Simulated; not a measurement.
Computed results, one entry a study.

## Stack of Hf2CS2 MXene under blue phosphorene, shifted by a third of the diagonal in a perpendicular field

The cell holds 7 atoms: 2 S, 2 Hf, 1 C and 2 P. Its edges and angles: a = 3.378 Å, b = 3.378 Å, c = 27.672 Å, α = 90.0°, β = 90.0°, γ = 120.0°. Regions: layer 1: Hf2CS2 MXene, 5 atoms (2 S, 2 Hf and 1 C); layer 2: blue phosphorene, 2 atoms (2 P). Vacuum lies along c.

```
method                                        : plane-wave DFT, PBE-D4, built-in PAW (and 10 further levels or steps)
program                                       : unnamed code
settings of one run                           : cutoff 420 eV, 18×18×1 k-mesh, smearing width 0.02585 eV, 2 layers
cost                                          : 19 runs, 9.5 min in all on 4 threads of Arm Neoverse V1, shared host (the runs of this entry)
notes                                         : The program’s warnings: xc potential rough in thin density. Across the functionals the thickness runs from 11.41 to 11.88 Å; those runs use a coarser k-mesh, so they are to be compared with each other. There is no gap over 0.03 eV, with or without the field. The main runs have no spin polarisation; a magnetic state could lie lower and would change these results. Spin-orbit coupling is left out, which matters for the bands of elements this heavy. The MXene’s terminations sit over the metal atoms of its far layer; the site over carbon or nitrogen, which some compounds prefer, was not run.
gap without field                             : none
work function, upper face                     : 5.22 eV
step between the vacuum levels                : -0.845 eV
equivalent conductor thickness, atoms held    : 11.8 Å
equivalent conductor thickness, atoms relaxed : 11.8 Å
equivalent conductor thickness, LDA           : 11.9 Å
equivalent conductor thickness, PBE           : 11.9 Å
equivalent conductor thickness, r2SCAN        : 11.7 Å
equivalent conductor thickness, HSE06         : 11.4 Å
```

The induced dipole equals that of a perfect conductor 11.77 Å thick, while the outer atoms lie 9.67 Å apart. The two faces differ: the vacuum level above lies 0.84 eV lower than the one below.

[Logs are printed without paths, hosts, clocks, repeated set-up lines and the standing remarks that a program may print on its own settings, such as how far it seeks lower states.]

[Hosts, paths, dates, database ids (printed as entryN), source tags and the programs' standing remarks are cut or masked in the printed files.]

[Maps of the electrostatic potential energy from the program leave out the sawtooth potential of an applied field or a dipole correction, so their vacuum need not be flat; planar profiles and work functions include it.]
